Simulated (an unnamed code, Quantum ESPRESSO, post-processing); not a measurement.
# Li(100), 5 layers, one monolayer of Na on hollow sites: vacuum level and surface dipole, part 2 of 2

How much energy does it take to lift an electron out of Li(100), 5 layers, one monolayer of Na on hollow sites, and how far do the settings matter?

Quantum ESPRESSO 7.5; plane-wave DFT, PBE, GBRV ultrasoft pseudopotentials; geometry and cross-check by the unnamed code with PAW datasets.

So far. Step 8 (Self-consistent run: open boundaries by the effective …): The upper level is 2.728 eV against 2.734 eV from the periodic run. Step 9 (SCF with pw.x: rev-vdW-DF2, GBRV ultrasoft): The upper face goes from 2.728 eV (PBE, GBRV) to 2.835 eV, a change of +0.108 eV.

## Step 10: Self-consistent run: RPBE, GBRV ultrasoft (continued)

Electrostatic potential energy of an electron; zero at the Fermi level. Table of potential energy, planar mean by z:

```csv
z (Å),"potential energy, planar mean (eV)"
-12,2.97
-11,2.97
-10,2.97
-9,2.96
-8,2.95
-7,2.85
-6,2.28
-5,-0.490
-4,-0.00766
-3,-0.831
-2,0.603
-1,-0.964
0,0.125
1,-0.359
2,-0.672
3,0.576
4,4.62
5,11.6
6,1.66
7,2.47
8,2.63
9,2.65
10,2.66
11,2.66
12,2.66
```

The upper face goes from 2.728 eV (PBE, GBRV) to 2.659 eV, a change of -0.069 eV.

## Step 11: Ground state: vdW-DF-cx, GBRV ultrasoft

Level of this step: plane-wave DFT, vdW-DF-cx, GBRV ultrasoft pseudopotentials made under PBE (Quantum ESPRESSO 7.5). input_dft overrides the functional of the files.

gbrv-vdw-df-cx.in reads:

```
&control
  prefix = 'gbrv-vdw-df-cx'
  outdir = './out'
  pseudo_dir = './pseudo'
  calculation = 'scf'
  tprnfor = .true.
/
&system
  ibrav = 0
  nat = 6
  ntyp = 2
  ecutwfc = 40
  ecutrho = 200
  input_dft = 'vdw-df-cx'
  occupations = 'smearing'
  smearing = 'mv'
  degauss = 0.02
  assume_isolated = 'esm'
  esm_bc = 'bc1'
/
&electrons
  conv_thr = 1e-07
  mixing_beta = 0.4
  electron_maxstep = 120
  mixing_mode = 'local-TF'
/
ATOMIC_SPECIES
  Li  6.9400  li_pbe_v1.4.uspp.F.UPF
  Na  22.9898  na_pbe_v1.5.uspp.F.UPF
CELL_PARAMETERS angstrom
  3.49000000000000 0.00000000000000 0.00000000000000
  0.00000000000000 3.49000000000000 0.00000000000000
  0.00000000000000 0.00000000000000 25.98000000000000
ATOMIC_POSITIONS crystal
  Li  0.000000000000 0.000000000000 -0.176052099286
  Li  0.500000000000 0.500000000000 -0.108885047686
  Li  0.000000000000 0.000000000000 -0.041717996086
  Li  0.500000000000 0.500000000000 0.023028979405
  Li  0.000000000000 0.000000000000 0.089831327352
  Na  0.500000000000 0.500000000000 0.176052099286
K_POINTS automatic
  8 8 1 0 0 0
```

Command:

```bash
$ OMP_NUM_THREADS=1 mpirun -n 2 pw.x -nk 2 -in gbrv-vdw-df-cx.in > gbrv-vdw-df-cx.out
```

The run ended without convergence. The estimated SCF accuracy went from 373 Ry in the first cycle kept to 2.05 Ry at best and 1.03e+03 Ry in the last.

More iterations help only where the error still falls; otherwise the mixing, the start or the set-up has to change.

## Step 12: All levels side by side

All levels:

```csv
level,upper face (eV),lower face (eV),dipole (e Å),CPU time (s)
"QE PBE GBRV, sawtooth",2.734,3.007,0.01836,-
"QE PBE GBRV, ESM bc1",2.728,3.017,-,-
"QE rev-vdW-DF2 GBRV ultrasoft, ESM bc1",2.835,3.073,-,-
"QE RPBE GBRV ultrasoft, ESM bc1",2.659,2.966,-,-
"unnamed-code PBE PAW, sawtooth (time of the whole relaxation)",2.737,3.017,0.01879,24.55
```

The times are CPU seconds on a shared host.

## Step 13: Ground state, with smearing = fd, degauss = 0.01, ecutwfc = 32 and ecutrho = 160

A sensitivity test on the input.

Level of this step: plane-wave DFT, PBE, GBRV ultrasoft pseudopotentials (Quantum ESPRESSO 7.5).

esm.w0.in reads:

```
&control
  prefix = 'esm.w0'
  outdir = './out'
  pseudo_dir = './pseudo'
  calculation = 'scf'
  tprnfor = .true.
/
&system
  ibrav = 0
  nat = 6
  ntyp = 2
  ecutwfc = 32
  ecutrho = 160
  occupations = 'smearing'
  smearing = 'fd'
  degauss = 0.01
  assume_isolated = 'esm'
  esm_bc = 'bc1'
/
&electrons
  conv_thr = 1e-07
  mixing_beta = 0.4
  electron_maxstep = 120
  mixing_mode = 'local-TF'
/
ATOMIC_SPECIES
  Li  6.9400  li_pbe_v1.4.uspp.F.UPF
  Na  22.9898  na_pbe_v1.5.uspp.F.UPF
CELL_PARAMETERS angstrom
  3.49000000000000 0.00000000000000 0.00000000000000
  0.00000000000000 3.49000000000000 0.00000000000000
  0.00000000000000 0.00000000000000 25.98000000000000
ATOMIC_POSITIONS crystal
  Li  0.000000000000 0.000000000000 -0.176052099286
  Li  0.500000000000 0.500000000000 -0.108885047686
  Li  0.000000000000 0.000000000000 -0.041717996086
  Li  0.500000000000 0.500000000000 0.023028979405
  Li  0.000000000000 0.000000000000 0.089831327352
  Na  0.500000000000 0.500000000000 0.176052099286
K_POINTS automatic
  8 8 1 0 0 0
```

Command:

```bash
$ OMP_NUM_THREADS=1 mpirun -n 2 pw.x -nk 2 -in esm.w0.in > esm.w0.out
```

The changed values were drawn from a wide range, not chosen for quality; the comparison shows what they did here together.

Beside the run it was changed from:

```csv
quantity,this run,unchanged run,difference
"vacuum line at the upper end of the cell, over the Fermi level (eV)",2.753,2.728,0.025
"vacuum line at the lower end of the cell, over the Fermi level (eV)",3.018,3.017,0.0011
free energy (eV),-2281.234,-2281.210,-0.024
SCF iterations,92,89,
```

The free energy moves by -4.1 meV an atom.

Levels move by up to 25 meV, a modest change.

## Step 14: Worked from the printed numbers

In the first self-consistent run, on its own zero, the Fermi level is -1.037 eV and the upper vacuum level 1.697 eV: φ = 1.697 − (-1.037) = 2.734 eV.

The dipole of 0.0882 D is 0.0184 e Å (1 D = 0.20819 e Å). A dipole layer steps the potential by e p/(ε₀A), with e/ε₀ = 180.95 V Å: 180.95 × 0.0184 / 12.180 = 0.273 eV, against 0.273 eV between the two work functions.

## Step 15: Summary of results

```json
{
  "work function of the covered face, PBE, GBRV": "2.73 eV",
  "work function of the bare face, PBE, GBRV": "3.01 eV",
  "covered face by ESM": "2.73 eV",
  "dipole along the normal": "0.0184 e·Å",
  "covered face by the unnamed code": "2.74 eV"
}
```

**Reading.** At the first level (PBE, GBRV ultrasoft) the work function comes to 2.73 eV on the upper face and 3.01 eV on the lower. The Na layer ends 2.24 Å above the top metal plane and lowers the work function by 0.27 eV against the bare face. This is the step −180.95 p/A = -0.27 eV of the slab's dipole p = 0.01836 e Å, which the dipole correction builds in. The bare face is held at bulk positions, so it is no relaxed clean surface. ESM differs from the periodic treatment by -6 meV on the upper face and +10 meV on the lower. Over the levels tried the upper face spans 2.66 eV (QE RPBE GBRV ultrasoft, ESM bc1) to 2.84 eV (QE rev-vdW-DF2 GBRV ultrasoft, ESM bc1). Quantum ESPRESSO and the unnamed code give 2.73 and 2.74 eV for the upper face, which agree. The unnamed code ran with Fermi-Dirac smearing of 0.1 eV against cold smearing of 0.02 Ry, which alone can move a level by some tens of meV. With 8×8 points and so few layers the values hold to some 0.05 to 0.1 eV. The slab is cut at a tabulated measured bulk lattice constant, given to two decimals, at low temperature. A full 1×1 monolayer may not be the stable structure at this coverage.

[Logs are printed without paths, hosts, clocks, repeated set-up lines and the standing remarks that a program may print on its own settings, such as how far it seeks lower states.]

[Hosts, paths, dates, database ids (printed as entryN), source tags and the programs' standing remarks are cut or masked in the printed files.]

[Maps of the electrostatic potential energy from the unnamed code leave out the sawtooth potential of an applied field or a dipole correction, so their vacuum need not be flat; planar profiles and work functions include it.]
